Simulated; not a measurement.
# Si2MoN4 (monolayer): band edges against the vacuum level

How far do hybrids and GW move each band edge of Si2MoN4 (monolayer) on an absolute scale?

Method: density functionals and G0W0, plane waves, PAW, Coulomb interaction cut off across the vacuum.

Most raw output is cut from this account.

### 1. The structure

The cell holds 7 atoms: 1 Mo, 4 N and 2 Si. Cell: a = 2.890 Å, b = 2.890 Å, c = 37.100 Å, α = 90.0°, β = 90.0°, γ = 120.0°. Vacuum lies along c.

The structure was relaxed with PBEsol. The runs that relaxed it are not among those shown. The default PAW set here is soft_2. Its files were made with PBE. The Coulomb interaction is cut off across the vacuum.

### 2. PBEsol, 9×9×1 mesh

Levels along a band path, at the cheap level, show where the edges lie and whether the meshes to come will hold them.

This step: DFT, PBEsol, plane waves, PAW.

Input file input.yaml:

```yaml
crystal:
  lattice:
    - [2.8898995582, 0.0, 0.0]
    - [-1.4449497791, 2.5027264318, 0.0]
    - [0.0, 0.0, 37.1]
  atoms:
    - { symbol: Mo, position: [0.0, 0.0, 0.5] }
    - { symbol: "N", position: [0.3333333333, 0.6666666667, 0.5332982287] }
    - { symbol: "N", position: [0.3333333333, 0.6666666667, 0.4667017713] }
    - { symbol: Si, position: [0.3333333333, 0.6666666667, 0.5802011075] }
    - { symbol: Si, position: [0.3333333333, 0.6666666667, 0.4197988925] }
    - { symbol: "N", position: [0.6666666667, 0.3333333333, 0.5939103712] }
    - { symbol: "N", position: [0.6666666667, 0.3333333333, 0.4060896288] }
  periodic: [true, true, false]
kpoints:
  mp_grid: { grid: [9, 9, 1] }
  band_path:
    path:
      - [0, 0, 0]
      - [0.5, 0, 0]
      - [0.3333333333333, 0.3333333333333, 0]
      - [0, 0, 0]
    npoints: 10
hamiltonian:
  xc: pbesol
scf:
  occupations: { method: fermi_dirac, width: 0.02 }
  n_extra_bands: 6
output:
  eigenvalues: true
  write_density: true
  write_potential: true
  elf: true
  volumetric_format: npy
```

Launch:

```console
$ dft run input.yaml --threads 3 --pin off --max-ram 92160MiB --backend cuda --events-out ev --progress --plain --runs-dir out --devices 1 --max-vram 13GiB
```

It took 11 s on 1 × NVIDIA H100 80GB HBM3 (shared by 6 runs) with 3 threads of AMD EPYC 7R13 (Zen 3), shared host; peak memory 0.96 GiB.

This step gave:

```yaml
filled_bands: 21
gap: 1.728 eV
valence_top_at: Γ
conduction_bottom_at: K
least_direct_gap: 2.100 eV
cell_height: 37.1 Å
thickness_between_outer_atoms: 6.968 Å
ionisation_potential_top_face: 5.384 eV
electron_affinity_top_face: 3.656 eV
```

The gap is indirect, with the least direct gap 0.37 eV higher.

Table of planar mean of the electrostatic potential energy by height above the sheet's middle:

| height above the sheet's middle (Å) | planar mean of the electrostatic potential energy (eV) |
| --- | --- |
| -6.5 | -0.00234 |
| -6.0 | -0.0103 |
| -5.5 | -0.0490 |
| -5.0 | -0.259 |
| -4.5 | -1.37 |
| -4.0 | -7.85 |
| -3.5 | -23.1 |
| -3.0 | -24.9 |
| -2.5 | -14.9 |
| -2.0 | -5.81 |
| -1.5 | -10.7 |
| -1.0 | -14.5 |
| -0.5 | -20.4 |
| 0.0 | -28.7 |
| 0.5 | -20.4 |
| 1.0 | -14.5 |
| 1.5 | -10.7 |
| 2.0 | -5.81 |
| 2.5 | -14.9 |
| 3.0 | -24.9 |
| 3.5 | -23.1 |
| 4.0 | -7.85 |
| 4.5 | -1.37 |
| 5.0 | -0.259 |
| 5.5 | -0.0490 |
| 6.0 | -0.0103 |
| 6.5 | -0.00234 |

### 3. r2SCAN, 9×9×1 mesh

r2SCAN sits between gradient functionals and hybrids in what it does to gaps, at little more than semilocal cost.

This step: DFT, r2SCAN, plane waves, PAW.

Changes to input.yaml since step 2:

```diff
@@ -17,12 +17,8 @@
   band_path:
-    path:
-      - [0, 0, 0]
-      - [0.5, 0, 0]
-      - [0.3333333333333, 0.3333333333333, 0]
-      - [0, 0, 0]
-    npoints: 10
+    path: [[0.0, 0.0, 0.0], [0.5, 0.0, 0.0], [0.3333333333, 0.3333333333, 0.0]]
+    npoints: 1
 hamiltonian:
-  xc: pbesol
+  xc: r2scan
 scf:
-  occupations: { method: fermi_dirac, width: 0.02 }
+  occupations: { method: fixed }
   n_extra_bands: 6
@@ -30,5 +26 @@
   eigenvalues: true
-  write_density: true
-  write_potential: true
-  elf: true
-  volumetric_format: npy
```

Wall time 7.3 s (1 × NVIDIA H100 80GB HBM3 (shared by 6 runs) with 3 threads); peak memory 1.4 GiB.

Numbers from this step:

```
gap                             : 1.818 eV
valence top at                  : Γ
conduction bottom at            : K
least direct gap                : 2.228 eV
cell height                     : 37.1 Å
thickness between outer atoms   : 6.968 Å
ionisation potential (top face) : 5.468 eV
electron affinity (top face)    : 3.650 eV
```

The gap stands +0.09 eV against PBEsol.

### 4. HSE06, 9×9×1 mesh

The screened hybrid is the usual rung above semilocal functionals: a quarter of exact exchange, cut off beyond a few ångström.

This step: DFT, HSE06, plane waves, PAW.

Changes to input.yaml since step 3:

```diff
@@ -20,3 +20,3 @@
 hamiltonian:
-  xc: r2scan
+  xc: hse06
 scf:
@@ -24,2 +24,3 @@
   n_extra_bands: 6
+  convergence: { dr2_threshold: 1.0e-10 }
 output:
```

Run time: 35 s. Hardware: 1 × NVIDIA H100 80GB HBM3 (shared by 6 runs) with 3 threads; peak memory 1.8 GiB; 46 s of CPU time.

Numbers from this step:

- gap: 2.286 eV
- valence top at: Γ
- conduction bottom at: K
- least direct gap: 2.583 eV
- ionisation potential (top face): 5.901 eV
- electron affinity (top face): 3.614 eV

The gap stands +0.56 eV against PBEsol.

### 5. PBE0, 9×9×1 mesh

PBE0 differs from HSE06 by long-range exchange, so the pair shows what that tail is worth.

This step: DFT, PBE0, plane waves, PAW.

Changes to input.yaml since step 4:

```diff
@@ -20,3 +20,3 @@
 hamiltonian:
-  xc: hse06
+  xc: pbe0
 scf:
@@ -24,3 +24,2 @@
   n_extra_bands: 6
-  convergence: { dr2_threshold: 1.0e-10 }
 output:
```

Elapsed: 35 s, on 1 × NVIDIA H100 80GB HBM3 (shared by 6 runs) with 3 threads; peak memory 1.8 GiB; 42 s of CPU time.

Numbers from this step:

| Item | Value |
| --- | --- |
| gap | 2.960 eV |
| valence top at | Γ |
| conduction bottom at | K |
| least direct gap | 3.234 eV |
| ionisation potential (top face) | 6.268 eV |
| electron affinity (top face) | 3.308 eV |

The gap stands +1.23 eV against PBEsol.

### 6. G0W0@PBEsol, 136 bands, 9×9×1 mesh

Now the one-shot GW correction: screening in the RPA, then the self-energy of the levels asked for.

This step: G0W0 on PBEsol, plane waves, PAW.

Changes to input.yaml since step 5:

```diff
@@ -16,11 +16,11 @@
   mp_grid: { grid: [9, 9, 1] }
-  band_path:
-    path: [[0.0, 0.0, 0.0], [0.5, 0.0, 0.0], [0.3333333333, 0.3333333333, 0.0]]
-    npoints: 1
 hamiltonian:
-  xc: pbe0
+  xc: pbesol
 scf:
   occupations: { method: fixed }
-  n_extra_bands: 6
-output:
-  eigenvalues: true
+gw:
+  n_empty_bands: 115
+  ecut_chi: 33.0
+  qp_bands: [v2, c2]
+  qp_kpoints: band_edges
+  screening: { model: contour_deformation }
```

It took 20 s on 1 × NVIDIA H100 80GB HBM3 (shared by 6 runs) with 3 threads; peak memory 1.3 GiB.

This step gave:

| Quantity | Value |
| --- | --- |
| bands summed | 136 |
| plane waves in the screening matrix | 149 |
| G0W0 gap on the mesh | 2.698 eV |
| k of the valence top | 0, 0, 0 |
| k of the conduction bottom | 0.3333, 0.3333, 0 |
| starting gap on the mesh | 1.728 eV |
| least direct G0W0 gap on the computed points | 2.972 eV |

The gap on the mesh goes from 1.73 eV to 2.70 eV, a correction of +0.97 eV. Between the two edge states, bare exchange in place of the xc potential would open the gap by 5.30 eV, and correlation takes back 4.33 eV.

### 7. G0W0@PBEsol, 347 bands, 9×9×1 mesh

Bands and screening cutoff are moved together, since each hides the error of the other.

Changes to input.yaml since step 6:

```diff
@@ -21,4 +21,4 @@
 gw:
-  n_empty_bands: 115
-  ecut_chi: 33.0
+  n_empty_bands: 326
+  ecut_chi: 66.0
   qp_bands: [v2, c2]
```

It took 46 s on 1 × NVIDIA H100 80GB HBM3 (shared by 6 runs) with 3 threads; peak memory 1.7 GiB; 82 s of CPU time.

This step gave:

```yaml
bands_summed: 347
plane_waves_in_the_screening_matrix: 283
g0w0_gap_on_the_mesh: 2.634 eV
k_of_the_valence_top: 0, 0, 0
k_of_the_conduction_bottom: 0.3333, 0.3333, 0
starting_gap_on_the_mesh: 1.728 eV
least_direct_g0w0_gap_on_the_computed_points: 2.946 eV
```

Against the run with 9×9×1 mesh, 115 empty bands, screening to 33 eV, the gap moves by −0.06 eV.

### 8. G0W0@PBEsol, 723 bands, 9×9×1 mesh

Changes to input.yaml since step 7:

```diff
@@ -20,5 +20,6 @@
   occupations: { method: fixed }
+  convergence: { dr2_threshold: 1.0e-10 }
 gw:
-  n_empty_bands: 326
-  ecut_chi: 66.0
+  n_empty_bands: 702
+  ecut_chi: 110.0
   qp_bands: [v2, c2]
```

Elapsed: 2.6 min, on 1 × NVIDIA H100 80GB HBM3 (shared by 6 runs) with 3 threads; peak memory 3.1 GiB.

Numbers from this step:

| Quantity | Value |
| --- | --- |
| bands summed | 723 |
| plane waves in the screening matrix | 765 |
| G0W0 gap on the mesh | 2.654 eV |
| k of the valence top | 0, 0, 0 |
| k of the conduction bottom | 0.3333, 0.3333, 0 |
| starting gap on the mesh | 1.728 eV |
| least direct G0W0 gap on the computed points | 2.984 eV |

Against the run with 9×9×1 mesh, 326 empty bands, screening to 66 eV, the gap moves by +0.020 eV.

### 9. G0W0@PBEsol, 1312 bands, 9×9×1 mesh

Changes to input.yaml since step 8:

```diff
@@ -20,6 +20,5 @@
   occupations: { method: fixed }
-  convergence: { dr2_threshold: 1.0e-10 }
 gw:
-  n_empty_bands: 702
-  ecut_chi: 110.0
+  n_empty_bands: 1291
+  ecut_chi: 165.0
   qp_bands: [v2, c2]
```

The job ended after 6.1 min (1 × NVIDIA H100 80GB HBM3 (shared by 6 runs) with 3 threads; peak memory 6.2 GiB; 11 min of CPU time).

Numbers from this step:

- bands summed: 1312
- plane waves in the screening matrix: 1163
- G0W0 gap on the mesh: 2.673 eV
- k of the valence top: 0, 0, 0
- k of the conduction bottom: 0.3333, 0.3333, 0
- starting gap on the mesh: 1.728 eV
- least direct G0W0 gap on the computed points: 3.009 eV

Against the run with 9×9×1 mesh, 702 empty bands, screening to 110 eV, the gap moves by +0.019 eV.

### 10. Edges on one scale

Energies in eV below the vacuum level of the top face. Times are wall times on 1 × NVIDIA H100 80GB HBM3 (shared by 6 runs) with 3 threads of AMD EPYC 7R13 (Zen 3), shared host, good to a factor of about two.

```
                  level   mesh  ionisation potential  electron affinity  difference     time
                 PBEsol  9×9×1                  5.38               3.66        1.73     11 s
                 r2SCAN  9×9×1                  5.47               3.65        1.82    7.3 s
                  HSE06  9×9×1                  5.90               3.61        2.29     35 s
                   PBE0  9×9×1                  6.27               3.31        2.96     35 s
 G0W0@PBEsol, 136 bands  9×9×1                  4.81               2.12        2.70     20 s
 G0W0@PBEsol, 347 bands  9×9×1                  5.20               2.57        2.63     46 s
 G0W0@PBEsol, 723 bands  9×9×1                  5.47               2.82        2.65  2.6 min
G0W0@PBEsol, 1312 bands  9×9×1                  5.64               2.97        2.67  6.1 min
```

### 11. Summary of results

```
PBEsol                                            : IP 5.38 eV, EA 3.66 eV
r2SCAN                                            : IP 5.47 eV, EA 3.65 eV
HSE06                                             : IP 5.90 eV, EA 3.61 eV
PBE0                                              : IP 6.27 eV, EA 3.31 eV
G0W0@PBEsol, 1312 bands (short of the band limit) : IP 5.64 eV, EA 2.97 eV
estimated G0W0 limit                              : IP 5.85 eV, EA 3.16 eV
known limits                                      : not at the basis limit; coarse mesh for a sheet; no spin-orbit coupling
```

**Reading.** From 136 to 1312 bands the ionisation potential grows by +0.83 eV while the gap changes by −0.02 eV. A line in one over the bands estimates limits of 5.85 eV and 3.16 eV; the pair below gives 5.72 eV for the first, so the estimate is still climbing and is likely low. Against PBEsol, G0W0 at that limit moves the valence edge by −0.47 eV and the conduction edge by +0.50 eV. Absolute G0W0 levels, the valence edge above all, usually converge more slowly with bands than the gap, and all values hold for this one mesh. The mesh in the plane is coarse for a sheet; gap and any exciton binding can still move on denser ones. The many-body steps are scalar-relativistic: spin-orbit coupling is not in them.

[Paths, hosts, dates, memory and timing lines, banners, echoed tables and standing remarks are left out of the program output.]

[Logs are printed without paths, hosts, clocks, repeated set-up lines and the standing remarks that a program may print on its own settings, such as how far it seeks lower states.]

[Runs of the session that timed out or met a known fault of the program may be left out.]

[Cells called generated may have been cut or substituted from an entry of the Crystallography Open Database or the Materials Project.]

[Hosts, paths, dates, database ids (printed as entryN), source tags and the programs' standing remarks are cut or masked in the printed files.]
